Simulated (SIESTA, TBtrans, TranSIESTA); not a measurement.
# Green-function transport: Pb chain with one bond drawn out by 0.3 Å, first of a series, part 5 of 5

How does the conductance change along a series of junctions, the first being Pb chain with one bond drawn out by 0.3 Å? The current runs along the third cell vector; the first and last atoms are layers of the leads.

SIESTA 5.4.2, TranSIESTA 5.4.2 and TBtrans 5.4.2; PBE, numerical atomic orbitals (DZP), PseudoDojo norm-conserving files converted to PSML; Green functions with half-infinite leads (the session's first sound run).

So far, transmission at the Fermi level: step 4 (T(E) at 0 V, case stretch 0.3 Å) 2.86; step 13 (another cell, case stretch 1.2 Å, bias 0.5 V) 1.18; step 16 (another cell, case stretch 1.8 Å, bias 0.5 V) 0.394; step 19 (another cell, case stretch 2.5 Å, bias 0.5 V) 0.0817; step 20 (another cell, case stretch 3.2 Å) 0.0127.

## Step 22: The open system under bias, box 9 × 9 × 32.2 Å, case stretch 3.2 Å, bias 0.5 V

This step: PBE, numerical atomic orbitals (DZP), PseudoDojo norm-conserving files converted to PSML; open system by non-equilibrium Green functions (TranSIESTA 5.4.2).

At this level the bias starts from its own zero-bias density: 0.5 V.

Input file DEV.fdf:

```
SystemLabel DEV
NumberOfAtoms 10
NumberOfSpecies 1
%block ChemicalSpeciesLabel
  1 82 Pb
%endblock ChemicalSpeciesLabel
LatticeConstant 1.0 Ang
%block LatticeVectors
  9.000000 0.000000 0.000000
  0.000000 9.000000 0.000000
  0.000000 0.000000 32.200000
%endblock LatticeVectors
AtomicCoordinatesFormat Ang
%block AtomicCoordinatesAndAtomicSpecies
  4.500000 4.500000 1.450000 1
  4.500000 4.500000 4.350000 1
  4.500000 4.500000 7.250000 1
  4.500000 4.500000 10.150000 1
  4.500000 4.500000 13.050000 1
  4.500000 4.500000 19.150000 1
  4.500000 4.500000 22.050000 1
  4.500000 4.500000 24.950000 1
  4.500000 4.500000 27.850000 1
  4.500000 4.500000 30.750000 1
%endblock AtomicCoordinatesAndAtomicSpecies
XC.Functional GGA
XC.Authors PBE
PAO.BasisSize DZP
PAO.EnergyShift 0.01 Ry
PAO.SplitNorm 0.15
Mesh.Cutoff 250 Ry
ElectronicTemperature 300 K
Spin non-polarized
MaxSCFIterations 120
SCF.MustConverge true
SCF.DM.Tolerance 0.002
SCF.H.Tolerance 0.03 eV
TS.SCF.DM.Tolerance 0.0001
TS.SCF.H.Tolerance 3.675e-04 Ry
SCF.Mixer.Method Pulay
SCF.Mixer.Weight 0.1
SCF.Mixer.History 4
WriteMullikenPop 1
%block kgrid.MonkhorstPack
  1 0 0 0.0
  0 1 0 0.0
  0 0 5 0.0
%endblock kgrid.MonkhorstPack
%block TS.Elecs
  Left
  Right
%endblock TS.Elecs
%block TS.Elec.Left
  HS ELEC.TSHS
  DM-init bulk
  chemical-potential Left
  semi-inf-direction -A3
  electrode-position 1
  bulk true
  Eta 0.0001 eV
  Out-of-core true
  tbt.Out-of-core false
%endblock TS.Elec.Left
%block TS.Elec.Right
  HS ELEC.TSHS
  DM-init bulk
  chemical-potential Right
  semi-inf-direction +A3
  electrode-position end -1
  bulk true
  Eta 0.0001 eV
  Out-of-core true
  tbt.Out-of-core false
%endblock TS.Elec.Right
%block TS.ChemPots
  Left
  Right
%endblock TS.ChemPots
%block TS.ChemPot.Left
  mu V/2
  contour.eq
    begin
      C-Left
      T-Left
    end
%endblock TS.ChemPot.Left
%block TS.Contour.C-Left
  part circle
  from -40.0 eV + V/2 to -10 kT + V/2
  points 25
  method g-legendre
%endblock TS.Contour.C-Left
%block TS.Contour.T-Left
  part tail
  from prev to inf
  points 10
  method g-fermi
%endblock TS.Contour.T-Left
%block TS.ChemPot.Right
  mu -V/2
  contour.eq
    begin
      C-Right
      T-Right
    end
%endblock TS.ChemPot.Right
%block TS.Contour.C-Right
  part circle
  from -40.0 eV - V/2 to -10 kT - V/2
  points 25
  method g-legendre
%endblock TS.Contour.C-Right
%block TS.Contour.T-Right
  part tail
  from prev to inf
  points 10
  method g-fermi
%endblock TS.Contour.T-Right
TS.Elecs.Neglect.Principal true
TS.Contours.Eq.Pole 2.5 eV
%block TS.Contours.nEq
  neq
%endblock TS.Contours.nEq
%block TS.Contour.nEq.neq
  part line
  from -|V|/2 - 5 kT to |V|/2 + 5 kT
  delta 0.02 eV
  method mid-rule
%endblock TS.Contour.nEq.neq
SaveElectrostaticPotential true
DM.UseSaveDM true
SolutionMethod transiesta
TS.Voltage 0.5 eV
TS.SCF.dQ.Converge false
TS.Contours.nEq.Eta 0.005 eV
```

On the command line:

```sh
$ OMP_NUM_THREADS=1 mpirun -n 4 siesta DEV.fdf > s5.scf0.5.out
```

What it wrote:

```text
[...]
initatomlists: Number of atoms, orbitals, and projectors:     10   180   180
siesta: k-grid: Number of k-points = 3
ts: Voltage                                         =    0.5000 Volts
Attempting to read DM, EDM from TSDE file... Succeeded...
InitMesh: MESH = 90 x 90 x 320 = 2592000
[...]
iscf     Eharris(eV)        E_KS(eV)     FreeEng(eV)     dDmax    Ef(eV) dHmax(eV)
[...]
ts-scf:   11   -22410.607053   -22410.612520   -22410.612520  0.000446 -3.859055  0.010968
ts-q:    55.025    41.093     0.929    41.093     0.932 -0.210E-01
[...]
ts-q:    55.025    41.093     0.929    41.093     0.932 -0.216E-01
ts-scf:   14   -22410.615409   -22410.614310   -22410.614310  0.000065 -3.859055  0.001825
[...]
SCF Convergence by DM+H criterion
max |DM_out - DM_in|         :     0.0000647974
max |H_out - H_in|      (eV) :     0.0018245615
     Q(TS) - Q(dev)          :    -0.0215958286
SCF cycle converged after 14 iterations
Total charge                  [Q]  :    139.97840
Excess charge                [dQ]  : -2.15958E-02
siesta:         Total =  -19126.140246
siesta:         Fermi =      -3.859055
dhscf: Vacuum level (max, mean) =    0.252072   -0.121499 eV
Job completed
```

Elapsed: 12 s, on 4 MPI ranks of Arm Neoverse V2, shared host; peak memory 1 GiB.

The open region is not held to a fixed charge; it ends 0.022 electron under neutrality, which is small.

## Step 23: Transmission and current under bias, box 9 × 9 × 32.2 Å, case stretch 3.2 Å, bias 0.5 V

This step: PBE, numerical atomic orbitals (DZP), PseudoDojo norm-conserving files converted to PSML; open system by non-equilibrium Green functions (TBtrans 5.4.2).

Input file TBT.fdf:

```
TS.Voltage 0.5 eV
%block TBT.k
  1 0 0 0.0
  0 1 0 0.0
  0 0 1 0.0
%endblock TBT.k
%block TBT.Contour.line
  from -2.0125 eV to 2.0125 eV
  delta 0.025 eV
  method mid-rule
%endblock TBT.Contour.line
TBT.T.Bulk true
TBT.DOS.Gf true
TBT.T.Eig 3
TBT.Elecs.Eta 0.0001 eV
TBT.DOS.A true
TBT.Current.Orb true
%include DEV.fdf
```

On the command line:

```sh
$ OMP_NUM_THREADS=1 mpirun -n 4 tbtrans TBT.fdf > s5.tbt0.5.out
```

What it wrote:

```text
[set-up: chosen lines alone; mixer, timer, moment and ruler lines and repeats of a warning are left out throughout]
                           *  WELCOME TO TBtrans  *
reinit: Reading from file TBT.fdf
reinit: System Label: DEV
tbt: Number of transport k-points = 1
tbt: Electronic temperature (reference)             =  300.0000 K
tbt: Voltage                                        =    0.5000 Volts
tbt:           >> Electrodes <<
tbt: >> Left
tbt:   Chemical shift                               =    0.250000 eV
tbt:   Electronic temperature                       =  300.000000 K
[...]
tbt:   Chemical shift                               =   -0.250000 eV
tbt:   Electronic temperature                       =  300.000000 K
tbt:   Electrode self-energy imaginary Eta          =  0.1000E-03 eV
ts:              >> TBtrans contour <<
 Left principal cell is perfect!
 Right principal cell is perfect!
Region (4): [A]-device
  [ 4 -- 7 ]
  [ 1 -- 3 ]
  [ 4 -- 5 ]
  [ 8 -- 10 ]
  [ 6 -- 7 ]
Region (4): [TRI] device region
tbt: [memory] sum of electrode and sparse: 655.031 kB
tbt: Estimated file size of DEV.TBT.nc: 1.942 MB
[...]
Currents (ensure entire Fermi function window):
Left -> Right, V [V] / I [A]: 0.500000     V / 0.234287E-06 A
Left -> Right, V [V] / P [W]: 0.500000     V / -.542821E-07 W
```

Wall time 1.3 s (4 MPI ranks); peak memory 0.22 GiB.

The current is 0.469 μA for both spins, so I/V is 0.0121 G0. TBtrans prints one spin, half of that. By hand: Landauer's sum over the window from -0.25 to 0.25 eV: T at five even points is 0.00958, 0.0109, 0.0122, 0.0133, 0.0143, Simpson's rule gives a mean of 0.0121, and I ≈ 77.48 µS × 0.0121 × 0.5 V = 0.469 μA, with sharp Fermi edges.

## Step 24: The series

This step: conductance over a series of junctions (SIESTA post-processed).

The members are gathered to read the trend.

The conductance by stretch:

```tsv
stretch (Å)	conductance (G0 = 2e²/h, a cell)
0.30	2.86
0.70	2.26
1.20	1.24
1.80	0.425
2.50	0.0871
3.20	0.0127
```

Table of thermopower by stretch:

```tsv
stretch (Å)	thermopower (μV/K)
0.30	0.132
0.70	0.537
1.20	0.526
1.80	-0.746
2.50	-2.75
3.20	-4.62
```

## Step 25: Results

| Item | Value |
| --- | --- |
| conductance, stretch 0.3 Å | 2.86 G₀ |
| conductance, stretch 3.2 Å | 0.0127 G₀ |

The conductance goes from 2.86 to 0.0127 G0 as the stretch goes from 0.3 to 3.2 Å, falling at every step. In the case stretch 0.3 Å the junction passes 95 % of what the lead's channels allow, close to ballistic. The geometry stands as built, unrelaxed; at zero bias the first case bears forces up to 0.59 eV/Å on atoms away from the electrode layers. The gap nears the reach of the confined orbitals, which cut the vacuum tails short, so tunnelling comes out too weak there. The leads are evenly spaced chains of single atoms, an idealisation: real ones can dimerise or buckle, and some carry moments. Spin-orbit coupling is left out. Of the session's 36 records, 14 are not shown: repeated electrode runs and relaxations, cycles of the same form as earlier ones, some side tests of settings, or summaries that rest on unsound runs.

[Logs are printed without paths, hosts, clocks, repeated set-up lines and the standing remarks that a program may print on its own settings, such as how far it seeks lower states.]

[Hosts, paths, dates, database ids (printed as entryN), source tags and the programs' standing remarks are cut or masked in the printed files.]

[The hand estimate by Mott's formula is printed only where it lies within 25 % of the full integral.]
